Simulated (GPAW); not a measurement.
# Settings that the conductance of CO in line between two B chains needs

Wanted: a convergence study of zero-bias transport through CO in line between two B chains, with run times.

Program: GPAW 26.7.0. Level of theory: GPAW LCAO, PAW setups; Landauer transmission from Green's functions with principal layers (ASE), zero bias. Results are calculated unless marked as measured.

## Step 1: The starting structure

The cell holds 14 atoms: 12 B, 1 C and 1 O. Its edges and angles: a = 9.000 Å, b = 9.000 Å, c = 20.838 Å, α = 90.0°, β = 90.0°, γ = 90.0°. Regions: left lead, 6 atoms (6 B); channel, 2 atoms (1 C and 1 O); right lead, 6 atoms (6 B). Vacuum lies along a and b. The structure is stacked along c, and the current runs across the ab planes.

## Step 2: The reference run

All settings start at ordinary values; they are then varied in turn, with meshes following the cell where its length changes.

Contents of run.py:

```python
import json
import numpy as np
from ase import Atoms
from ase.transport.calculators import TransportCalculator
from gpaw import GPAW, FermiDirac
from gpaw.lcao.tools import get_lcao_hamiltonian
from scipy.linalg import eigh

# The junction with lead layers at both ends, along the third cell vector
device = Atoms(
    ['B', 'B', 'B', 'B', 'B', 'B', 'C', 'O', 'B', 'B', 'B', 'B', 'B', 'B'],
    positions=[
        [4.50000, 4.50000, 0.77500],
        [4.50000, 4.50000, 2.32500],
        [4.50000, 4.50000, 3.87500],
        [4.50000, 4.50000, 5.42500],
        [4.50000, 4.50000, 6.97500],
        [4.50000, 4.50000, 8.52500],
        [4.50000, 4.50000, 9.89410],
        [4.50000, 4.50000, 11.05410],
        [4.50000, 4.50000, 12.31310],
        [4.50000, 4.50000, 13.86310],
        [4.50000, 4.50000, 15.41310],
        [4.50000, 4.50000, 16.96310],
        [4.50000, 4.50000, 18.51310],
        [4.50000, 4.50000, 20.06310]],
    cell=[[9.0, 0.0, 0.0], [0.0, 9.0, 0.0], [0.0, 0.0, 20.8381]],
    pbc=True)

# One principal layer of the lead: the first 4 atoms of the device
lead = Atoms(
    ['B', 'B', 'B', 'B'],
    positions=[
        [4.50000, 4.50000, 0.77500],
        [4.50000, 4.50000, 2.32500],
        [4.50000, 4.50000, 3.87500],
        [4.50000, 4.50000, 5.42500]],
    cell=[[9.0, 0.0, 0.0], [0.0, 9.0, 0.0], [0.0, 0.0, 6.2]],
    pbc=True)

settings = dict(mode='lcao', basis='szp(dzp)', xc='PBE', h=0.18,
                occupations=FermiDirac(0.1), maxiter=250,
                mixer=dict(beta=0.1, nmaxold=8, weight=100.0),
                convergence=dict(density=0.0001))
energies = np.arange(-3, 3 + 1e-9, 0.075)
eta = 0.0001
n1, n2 = 1, 1
# k and -k transmit alike, so half of the mesh across the current serves
mesh = [(i, j) for i in range(n1) for j in range(n2) if (i, j) <= (-i % n1, -j % n2)]
weights = np.array([1 if (i, j) == (-i % n1, -j % n2) else 2 for i, j in mesh]) / (n1 * n2)

# [... helper functions left out ...]
fermi_lead = ground_state(lead, (1, 1, 18), 'lead.txt')
fermi_device = ground_state(device, (1, 1, 4), 'device.txt')
# [... loop over the mesh left out, but for ...]
        # Shift the lead onto the potential of the device's first layer
        shift = ((H[:, 0, 0] - H0[:, 0, 0]) / S0[0, 0]).real.mean()
# [...]
kT = 8.617333e-5 * 300
bias = [0.1, 0.2, 0.5, 1.0, 1.5, 2.0]
# [... integrals and printing left out ...]
```

Launch:

```
OMP_NUM_THREADS=1 OPENBLAS_NUM_THREADS=1 python run.py
```

What it wrote:

```text
basis functions: device 126, principal layer 36
Fermi level: lead -6.2062 eV, device -5.9720 eV; lead shifted by -0.0100 eV
largest coupling past the next layer 9.76e-05 eV, largest misfit of the first layer 0.100 eV
  E-E_F (eV)   T (one spin)  [channel counts left out]
    -3.000    1.1524e-14
    -2.925    2.0938e-15
    -2.850    4.9534e-16
    -2.775    1.3941e-16
    -2.700    4.4429e-17
    -2.625    1.5562e-17
    -2.550    5.8852e-18
    -2.475    2.3861e-18
    -2.400    1.0475e-18
    -2.325    5.2291e-19
    -2.250    3.3917e-19
    -2.175    3.4672e-19
    -2.100    5.6624e-19
    -2.025    1.2261e-18
    -1.950    3.0565e-18
    -1.875    8.3101e-18
[...]
2.475    1.2040e+00
     2.550    1.2029e+00
     2.625    1.1985e+00
     2.700    1.1956e+00
     2.775    1.1925e+00
     2.850    1.1894e+00
     2.925    1.1862e+00
     3.000    1.1830e+00
conductance at 300 K: 1.7127 G0 a cell; thermopower 0.567 uV/K
current from the zero-bias T(E) at 0.1 V: 13.265 uA
current from the zero-bias T(E) at 0.2 V: 26.503 uA
current from the zero-bias T(E) at 0.5 V: 65.765 uA
current from the zero-bias T(E) at 1.0 V: 127.73 uA
current from the zero-bias T(E) at 1.5 V: 177.97 uA
current from the zero-bias T(E) at 2.0 V: 205.76 uA
```

The job ended after 43 s (1 thread of Arm Neoverse V2, shared host; peak memory 0.96 GiB).

Numbers from this step:

| Property | Result |
| --- | --- |
| conductance | 1.713 G₀ |
| largest coupling past the next principal layer | 9.76e-5 eV |
| largest misfit of the first principal layer | 0.1002 eV |
| shift that aligns the lead | -0.01003 eV |
| basis functions of the junction | 126 |
| basis functions of a principal layer | 36 |
| transmission at the Fermi level (one spin) | 1.715 |

One spin. Transmission, zone mean against energy, zero at the Fermi level:

energy (eV), transmission, zone mean and a bar:
```
  -3.0000       0.00 
  -2.7750       0.00 
  -2.4750       0.00 
  -2.2500       0.00 
  -2.0250       0.00 
  -1.7250       0.00 
  -1.5000       0.00 
  -1.2750       0.00 
  -0.9750       0.00 
  -0.7500       0.65 ###########
  -0.5250       1.46 #########################
  -0.2250       1.70 ##############################
  -0.0750       1.72 ##############################
   0.0000       1.71 ##############################
   0.2250       1.65 #############################
   0.5250       1.52 ##########################
   0.7500       1.42 #########################
   0.9750       1.33 #######################
   1.2750       1.27 ######################
   1.5000       1.24 ######################
   1.7250       1.23 #####################
   2.0250       1.22 #####################
   2.2500       1.21 #####################
   2.4750       1.20 #####################
   2.7750       1.19 #####################
   3.0000       1.18 #####################
```

Not self-consistent under bias; the bias window is split evenly. Table of current through one cell, from the zero-bias transmission by bias:

```tsv
bias (V)	current through one cell, from the zero-bias transmission (μA)
0.100	13.3
0.200	26.5
0.500	65.8
1.000	128
1.500	178
2.000	206
```

Couplings past the next layer reach 9.8e-5 eV, small enough to drop; the matrix elements of the cell's first layer differ from the bulk lead's by up to 0.10 eV. That layer keeps its own values in the calculation, and only beyond it is the lead taken as perfect. The Fermi levels of lead and junction count from different zeros of potential, one for each periodic cell; with both set to zero, the small remaining shift is what aligns them. By hand: G = 1.713 × 77.48 μS = 133 μS, a resistance of 7.54 kΩ; at 0.1 V a linear junction would pass 13.3 μA, and the integral over the bias window gives 13.3 μA.

## Step 3: Varying the grid spacing

The real-space grid carries density and potential; a coarse one breaks translation symmetry along the lead and scatters electrons that should pass.

run.py: that of step 2 with these lines changed.

```diff
@@ -40,3 +40,3 @@
 
-settings = dict(mode='lcao', basis='szp(dzp)', xc='PBE', h=0.18,
+settings = dict(mode='lcao', basis='szp(dzp)', xc='PBE', h=0.3,
                 occupations=FermiDirac(0.1), maxiter=250,
```

What it wrote:

```text
basis functions: device 126, principal layer 36
Fermi level: lead -6.2174 eV, device -5.9835 eV; lead shifted by -0.0109 eV
largest coupling past the next layer 1.03e-04 eV, largest misfit of the first layer 0.109 eV
  E-E_F (eV)   T (one spin)  [channel counts left out]
    -3.000    3.2666e-14
    -2.925    4.7789e-15
    -2.850    1.0004e-15
    -2.775    2.6053e-16
    -2.700    7.8759e-17
    -2.625    2.6566e-17
    -2.550    9.7606e-18
    -2.475    3.8561e-18
    -2.400    1.6392e-18
    -2.325    7.7252e-19
    -2.250    4.4781e-19
    -2.175    3.9315e-19
    -2.100    5.8052e-19
    -2.025    1.2146e-18
    -1.950    3.0047e-18
    -1.875    8.1643e-18
[...]
2.475    1.2167e+00
     2.550    1.2140e+00
     2.625    1.2116e+00
     2.700    1.2088e+00
     2.775    1.2059e+00
     2.850    1.2030e+00
     2.925    1.2000e+00
     3.000    1.1970e+00
conductance at 300 K: 1.716 G0 a cell; thermopower 0.5547 uV/K
current from the zero-bias T(E) at 0.1 V: 13.291 uA
current from the zero-bias T(E) at 0.2 V: 26.555 uA
current from the zero-bias T(E) at 0.5 V: 65.898 uA
current from the zero-bias T(E) at 1.0 V: 128.01 uA
current from the zero-bias T(E) at 1.5 V: 178.37 uA
current from the zero-bias T(E) at 2.0 V: 206.3 uA
```

Run time: 12 s. Hardware: 1 thread; peak memory 0.28 GiB.

Numbers from this step:

```
conductance                                    : 1.716 G₀
largest coupling past the next principal layer : 1.03e-4 eV
largest misfit of the first principal layer    : 0.1090 eV
shift that aligns the lead                     : -0.01088 eV
transmission at the Fermi level (one spin)     : 1.718
```

One spin. The transmission, zone mean by energy, zero at the Fermi level:

```tsv
energy (eV)	transmission, zone mean
-3.00	0
-2.85	0
-2.70	0
-2.55	0
-2.33	0
-2.17	0
-2.02	0
-1.88	0
-1.73	0
-1.57	0
-1.35	0
-1.20	4.9e-11
-1.05	3.8e-11
-0.90	1.7e-9
-0.75	0.644
-0.60	1.30
-0.38	1.63
-0.23	1.71
-0.07	1.72
0.00	1.72
0.07	1.70
0.23	1.66
0.38	1.59
0.60	1.49
0.75	1.42
0.90	1.37
1.05	1.32
1.20	1.29
1.35	1.27
1.57	1.25
1.73	1.24
1.88	1.23
2.02	1.23
2.17	1.23
2.33	1.22
2.55	1.21
2.70	1.21
2.85	1.20
3.00	1.20
```

Not self-consistent under bias; the bias window is split evenly. Current through one cell, from the zero-bias transmission against bias:

```tsv
bias (V)	current through one cell, from the zero-bias transmission (μA)
0.100	13.3
0.200	26.6
0.500	65.9
1.000	128
1.500	178
2.000	206
```

The conductance equals that of the base run to 0.2 %.

## Step 4: Grid spacing: h = 0.26

run.py: that of step 3 with these lines changed.

```diff
@@ -40,3 +40,3 @@
 
-settings = dict(mode='lcao', basis='szp(dzp)', xc='PBE', h=0.3,
+settings = dict(mode='lcao', basis='szp(dzp)', xc='PBE', h=0.26,
                 occupations=FermiDirac(0.1), maxiter=250,
```

What it wrote:

```text
basis functions: device 126, principal layer 36
Fermi level: lead -6.2010 eV, device -5.9651 eV; lead shifted by -0.0099 eV
largest coupling past the next layer 9.49e-05 eV, largest misfit of the first layer 0.100 eV
  E-E_F (eV)   T (one spin)  [channel counts left out]
    -3.000    1.3570e-14
    -2.925    2.4075e-15
    -2.850    5.6177e-16
    -2.775    1.5672e-16
    -2.700    4.9640e-17
    -2.625    1.7307e-17
    -2.550    6.5187e-18
    -2.475    2.6312e-18
    -2.400    1.1473e-18
    -2.325    5.6551e-19
    -2.250    3.5869e-19
    -2.175    3.5748e-19
    -2.100    5.7590e-19
    -2.025    1.2427e-18
    -1.950    3.0974e-18
    -1.875    8.4264e-18
[...]
2.475    1.2044e+00
     2.550    1.2019e+00
     2.625    1.1989e+00
     2.700    1.1959e+00
     2.775    1.1929e+00
     2.850    1.1897e+00
     2.925    1.1866e+00
     3.000    1.1834e+00
conductance at 300 K: 1.7133 G0 a cell; thermopower 0.567 uV/K
current from the zero-bias T(E) at 0.1 V: 13.27 uA
current from the zero-bias T(E) at 0.2 V: 26.512 uA
current from the zero-bias T(E) at 0.5 V: 65.79 uA
current from the zero-bias T(E) at 1.0 V: 127.79 uA
current from the zero-bias T(E) at 1.5 V: 178.11 uA
current from the zero-bias T(E) at 2.0 V: 205.93 uA
```

Run time: 18 s. Hardware: 1 thread; peak memory 0.41 GiB.

Numbers from this step:

- conductance: 1.713 G₀
- largest coupling past the next principal layer: 9.49e-5 eV
- largest misfit of the first principal layer: 0.1002 eV
- shift that aligns the lead: -0.009861 eV
- transmission at the Fermi level (one spin): 1.715

One spin. Table of transmission, zone mean by energy, zero at the Fermi level:

```tsv
energy (eV)	transmission, zone mean
-3.00	0
-2.77	0
-2.55	0
-2.40	0
-2.17	0
-1.95	0
-1.73	0
-1.57	0
-1.35	0
-1.12	2.0e-11
-0.90	1.8e-9
-0.75	0.656
-0.53	1.46
-0.30	1.68
-0.07	1.72
0.00	1.72
0.07	1.70
0.30	1.62
0.53	1.52
0.75	1.42
0.90	1.36
1.12	1.30
1.35	1.26
1.57	1.24
1.73	1.23
1.95	1.22
2.17	1.21
2.40	1.21
2.55	1.20
2.77	1.19
3.00	1.18
```

Not self-consistent under bias; the bias window is split evenly. Table of current through one cell, from the zero-bias transmission by bias:

```tsv
bias (V)	current through one cell, from the zero-bias transmission (μA)
0.100	13.3
0.200	26.5
0.500	65.8
1.000	128
1.500	178
2.000	206
```

The conductance equals that of the base run to 0.2 %.

## Step 5: Grid spacing: h = 0.22

run.py: that of step 4 with these lines changed.

```diff
@@ -40,3 +40,3 @@
 
-settings = dict(mode='lcao', basis='szp(dzp)', xc='PBE', h=0.26,
+settings = dict(mode='lcao', basis='szp(dzp)', xc='PBE', h=0.22,
                 occupations=FermiDirac(0.1), maxiter=250,
```

What it wrote:

```text
basis functions: device 126, principal layer 36
Fermi level: lead -6.2052 eV, device -5.9705 eV; lead shifted by -0.0101 eV
largest coupling past the next layer 9.35e-05 eV, largest misfit of the first layer 0.100 eV
  E-E_F (eV)   T (one spin)  [channel counts left out]
    -3.000    1.1638e-14
    -2.925    2.1033e-15
    -2.850    4.9587e-16
[...]
2.925    1.1898e+00
     3.000    1.1866e+00
conductance at 300 K: 1.7134 G0 a cell; thermopower 0.5615 uV/K
current from the zero-bias T(E) at 0.1 V: 13.271 uA
current from the zero-bias T(E) at 0.2 V: 26.514 uA
current from the zero-bias T(E) at 0.5 V: 65.794 uA
current from the zero-bias T(E) at 1.0 V: 127.79 uA
current from the zero-bias T(E) at 1.5 V: 178.07 uA
current from the zero-bias T(E) at 2.0 V: 205.9 uA
```

It took 22 s on 1 thread; peak memory 0.54 GiB.

One spin. The transmission, zone mean by energy, zero at the Fermi level:

```tsv
energy (eV)	transmission, zone mean
-3.00	0
-2.77	0
-2.55	0
-2.40	0
-2.17	0
-1.95	0
-1.73	0
-1.57	0
-1.35	0
-1.12	1.9e-11
-0.90	1.8e-9
-0.75	0.649
-0.53	1.46
-0.30	1.68
-0.07	1.72
0.00	1.72
0.07	1.70
0.30	1.62
0.53	1.52
0.75	1.42
0.90	1.36
1.12	1.30
1.35	1.26
1.57	1.24
1.73	1.23
1.95	1.22
2.17	1.22
2.40	1.21
2.55	1.21
2.77	1.20
3.00	1.19
```

The conductance equals that of the base run to 0.2 %.

## Step 6: Grid spacing: h = 0.16

run.py: that of step 5 with these lines changed.

```diff
@@ -40,3 +40,3 @@
 
-settings = dict(mode='lcao', basis='szp(dzp)', xc='PBE', h=0.22,
+settings = dict(mode='lcao', basis='szp(dzp)', xc='PBE', h=0.16,
                 occupations=FermiDirac(0.1), maxiter=250,
```

What it wrote:

```text
basis functions: device 126, principal layer 36
Fermi level: lead -6.2065 eV, device -5.9726 eV; lead shifted by -0.0100 eV
largest coupling past the next layer 9.81e-05 eV, largest misfit of the first layer 0.100 eV
  E-E_F (eV)   T (one spin)  [channel counts left out]
    -3.000    1.1272e-14
    -2.925    2.0503e-15
    -2.850    4.8543e-16
[...]
2.925    1.1858e+00
     3.000    1.1826e+00
conductance at 300 K: 1.7126 G0 a cell; thermopower 0.5672 uV/K
current from the zero-bias T(E) at 0.1 V: 13.264 uA
current from the zero-bias T(E) at 0.2 V: 26.501 uA
current from the zero-bias T(E) at 0.5 V: 65.761 uA
current from the zero-bias T(E) at 1.0 V: 127.72 uA
current from the zero-bias T(E) at 1.5 V: 177.96 uA
current from the zero-bias T(E) at 2.0 V: 205.74 uA
```

Elapsed: 54 s, on 1 thread; peak memory 1.2 GiB.

One spin. Table of transmission, zone mean by energy, zero at the Fermi level:

```tsv
energy (eV)	transmission, zone mean
-3.00	0
-2.77	0
-2.55	0
-2.40	0
-2.17	0
-1.95	0
-1.73	0
-1.57	0
-1.35	0
-1.12	2.0e-11
-0.90	1.8e-9
-0.75	0.649
-0.53	1.46
-0.30	1.68
-0.07	1.72
0.00	1.71
0.07	1.70
0.30	1.62
0.53	1.52
0.75	1.42
0.90	1.36
1.12	1.30
1.35	1.26
1.57	1.23
1.73	1.23
1.95	1.22
2.17	1.21
2.40	1.21
2.55	1.20
2.77	1.19
3.00	1.18
```

The conductance equals that of the base run to 0.2 %.

## Step 7: Varying the grid spacing

run.py: that of step 6 with these lines changed.

```diff
@@ -40,3 +40,3 @@
 
-settings = dict(mode='lcao', basis='szp(dzp)', xc='PBE', h=0.16,
+settings = dict(mode='lcao', basis='szp(dzp)', xc='PBE', h=0.14,
                 occupations=FermiDirac(0.1), maxiter=250,
```

What it wrote:

```text
basis functions: device 126, principal layer 36
Fermi level: lead -6.2066 eV, device -5.9728 eV; lead shifted by -0.0100 eV
largest coupling past the next layer 9.61e-05 eV, largest misfit of the first layer 0.100 eV
  E-E_F (eV)   T (one spin)  [channel counts left out]
    -3.000    1.1466e-14
    -2.925    2.0786e-15
    -2.850    4.9114e-16
[...]
2.925    1.1853e+00
     3.000    1.1821e+00
conductance at 300 K: 1.7124 G0 a cell; thermopower 0.5686 uV/K
current from the zero-bias T(E) at 0.1 V: 13.263 uA
current from the zero-bias T(E) at 0.2 V: 26.499 uA
current from the zero-bias T(E) at 0.5 V: 65.755 uA
current from the zero-bias T(E) at 1.0 V: 127.71 uA
current from the zero-bias T(E) at 1.5 V: 177.93 uA
current from the zero-bias T(E) at 2.0 V: 205.71 uA
```

Elapsed: 81 s, on 1 thread; peak memory 1.7 GiB.

One spin. Transmission, zone mean against energy, zero at the Fermi level:

```tsv
energy (eV)	transmission, zone mean
-3.00	0
-2.77	0
-2.55	0
-2.40	0
-2.17	0
-1.95	0
-1.73	0
-1.57	0
-1.35	0
-1.12	2.0e-11
-0.90	1.8e-9
-0.75	0.649
-0.53	1.46
-0.30	1.68
-0.07	1.72
0.00	1.71
0.07	1.70
0.30	1.62
0.53	1.52
0.75	1.41
0.90	1.36
1.12	1.29
1.35	1.26
1.57	1.23
1.73	1.23
1.95	1.22
2.17	1.21
2.40	1.21
2.55	1.20
2.77	1.19
3.00	1.18
```

The conductance equals that of the base run to 0.2 %.

## Step 8: Convergence in the grid spacing

The runs and the base run on one axis.

This step: convergence of the conductance (GPAW 26.7.0).

Conductance against grid spacing:

```tsv
grid spacing (Å)	conductance (G₀)
0.1400	1.71
0.1600	1.71
0.1800	1.71
0.2200	1.71
0.2600	1.71
0.3000	1.72
```

## Step 9: Broadening: eta = 1e-06

The broadening keeps the Green's functions finite; too large a value absorbs electrons where channels are open and leaks them where none are.

This step: GPAW LCAO, PAW setups; Landauer transmission from Green's functions with principal layers (ASE), zero bias (GPAW 26.7.0).

run.py: that of step 7 with these lines changed.

```diff
@@ -40,3 +40,3 @@
 
-settings = dict(mode='lcao', basis='szp(dzp)', xc='PBE', h=0.14,
+settings = dict(mode='lcao', basis='szp(dzp)', xc='PBE', h=0.18,
                 occupations=FermiDirac(0.1), maxiter=250,
@@ -45,3 +45,3 @@
 energies = np.arange(-3, 3 + 1e-9, 0.075)
-eta = 0.0001
+eta = 1e-06
 n1, n2 = 1, 1
```

What it wrote:

```text
basis functions: device 126, principal layer 36
Fermi level: lead -6.2062 eV, device -5.9720 eV; lead shifted by -0.0100 eV
largest coupling past the next layer 9.76e-05 eV, largest misfit of the first layer 0.100 eV
  E-E_F (eV)   T (one spin)  [channel counts left out]
    -3.000    1.1524e-18
    -2.925    2.0938e-19
    -2.850    4.9534e-20
    -2.775    1.3941e-20
    -2.700    4.4429e-21
    -2.625    1.5562e-21
    -2.550    5.8852e-22
    -2.475    2.3861e-22
    -2.400    1.0475e-22
    -2.325    5.2291e-23
    -2.250    3.3917e-23
    -2.175    3.4672e-23
    -2.100    5.6624e-23
    -2.025    1.2261e-22
    -1.950    3.0565e-22
    -1.875    8.3101e-22
[...]
2.475    1.2047e+00
     2.550    1.2038e+00
     2.625    1.1992e+00
     2.700    1.1962e+00
     2.775    1.1932e+00
     2.850    1.1900e+00
     2.925    1.1869e+00
     3.000    1.1837e+00
conductance at 300 K: 1.7146 G0 a cell; thermopower 0.5718 uV/K
current from the zero-bias T(E) at 0.1 V: 13.28 uA
current from the zero-bias T(E) at 0.2 V: 26.532 uA
current from the zero-bias T(E) at 0.5 V: 65.84 uA
current from the zero-bias T(E) at 1.0 V: 127.88 uA
current from the zero-bias T(E) at 1.5 V: 178.15 uA
current from the zero-bias T(E) at 2.0 V: 205.9 uA
```

Wall time 43 s (1 thread); peak memory 0.96 GiB.

This step gave:

```yaml
conductance: 1.715 G₀
largest_coupling_past_the_next_principal_layer: 9.76e-5 eV
shift_that_aligns_the_lead: -0.01003 eV
transmission_at_the_fermi_level_one_spin: 1.717
```

One spin. Table of transmission, zone mean by energy, zero at the Fermi level:

```tsv
energy (eV)	transmission, zone mean
-3.0000	0
-2.7750	0
-2.4750	0
-2.2500	0
-2.0250	0
-1.7250	0
-1.5000	0
-1.2750	0
-0.9750	0
-0.7500	0.652
-0.5250	1.46
-0.2250	1.71
-0.0750	1.72
0.0000	1.72
0.2250	1.65
0.5250	1.52
0.7500	1.42
0.9750	1.34
1.2750	1.27
1.5000	1.24
1.7250	1.23
2.0250	1.22
2.2500	1.21
2.4750	1.20
2.7750	1.19
3.0000	1.18
```

Not self-consistent under bias; the bias window is split evenly. Table of current through one cell, from the zero-bias transmission by bias:

```tsv
bias (V)	current through one cell, from the zero-bias transmission (μA)
0.100	13.3
0.200	26.5
0.500	65.8
1.000	128
1.500	178
2.000	206
```

The conductance equals that of the base run to 0.2 %.

(Continued in part 2 of 3.)

[Logs are printed without paths, hosts, clocks, repeated set-up lines and the standing remarks that a program may print on its own settings, such as how far it seeks lower states.]

[Hosts, paths, dates, database ids (printed as entryN), source tags and the programs' standing remarks are cut or masked in the printed files.]
